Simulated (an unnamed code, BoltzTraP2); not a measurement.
## KAgF2 (invented, alpha-NaFeO2 type): deformation potentials from strained cells: cost of one run

unnamed code; DFT PBE, scalar-relativistic, plane waves, PAW. The cell holds 4 atoms.

input.yaml

```yaml
crystal:
  lattice:
    - [1.8508818115, 1.0739768331, 5.8951448324]
    - [-1.8508818115, 1.0739768331, 5.8951448324]
    - [0.0, -2.1479541582, 5.8951447428]
  atoms:
    - { symbol: K, position: [1.0, 0.0, 0.0] }
    - { symbol: Ag, position: [0.5, 0.5, 0.5] }
    - { symbol: F, position: [0.2445644565, 0.2445644565, 0.2445644565] }
    - { symbol: F, position: [0.7554355435, 0.7554355435, 0.7554355435] }
kpoints:
  mp_grid: { grid: [9, 9, 9] }
hamiltonian:
  xc: pbe
scf:
  occupations: { method: gaussian, width: 0.01 }
  n_extra_bands: 7
output:
  forces: true
  stress: true
  eigenvalues: true
  eigenstates:
    kpoints: [[0.0, 0.0, 0.0], [0.0, 0.0, 0.5], [0.0, 0.5, 0.0], [0.5, 0.0, 0.0]]
  write_potential: true
  volumetric_format: npy
relax:
  adjacent_minimum: "off"
  f_tol: 0.002
  max_steps: 30
```

Launch:

```sh
> dft run input.yaml --threads 2 --pin off --max-ram 5120MiB --backend cpu --events-out ev --progress --plain --runs-dir out
```

The cutoff in use is 420 eV. For reference, a run of the same kind (4 atoms, 85 k-points, 28 bands and 1,381 plane waves; 15 SCF cycles) took 15 s and 0.42 GiB on the same hardware.

Q: Estimate wall time and peak memory on 2 threads of Arm Neoverse V2, shared host.

A cutoff of 420 eV is a sphere of radius 10.5 Å⁻¹, so a cell of 70 Å³ holds about V·G³/6π² = 1,374 plane waves. At two electrons a band, the 42 electrons need 21 bands, and 7 more are carried. Symmetry cuts the 9×9×9 mesh from 729 to 205 points. The run has 205 k-points, 28 bands and 1,395 plane waves. Taking the work of a cycle as k-points × spins × bands × plane waves, that is 2.4 times the reference, or 35 s at the reference's 15 cycles. The run needed 22 SCF cycles over 4 ionic steps, which makes it about 52 s. One copy of the wavefunctions takes 0.12 GiB at 16 bytes a coefficient, against 0.049 GiB in the reference; grids, projectors and work arrays come on top. Measured: about 44 s, with a peak of 0.55 GiB. The estimate holds within 25 %.

[Launcher and loader lines and one remark on files are left out of these logs.]

[Logs are printed without paths, hosts, clocks, repeated set-up lines and the standing remarks that a program may print on its own settings, such as how far it seeks lower states.]

[Hosts, paths, dates, database ids (printed as entryN), source tags and the programs' standing remarks are cut or masked in the printed files.]
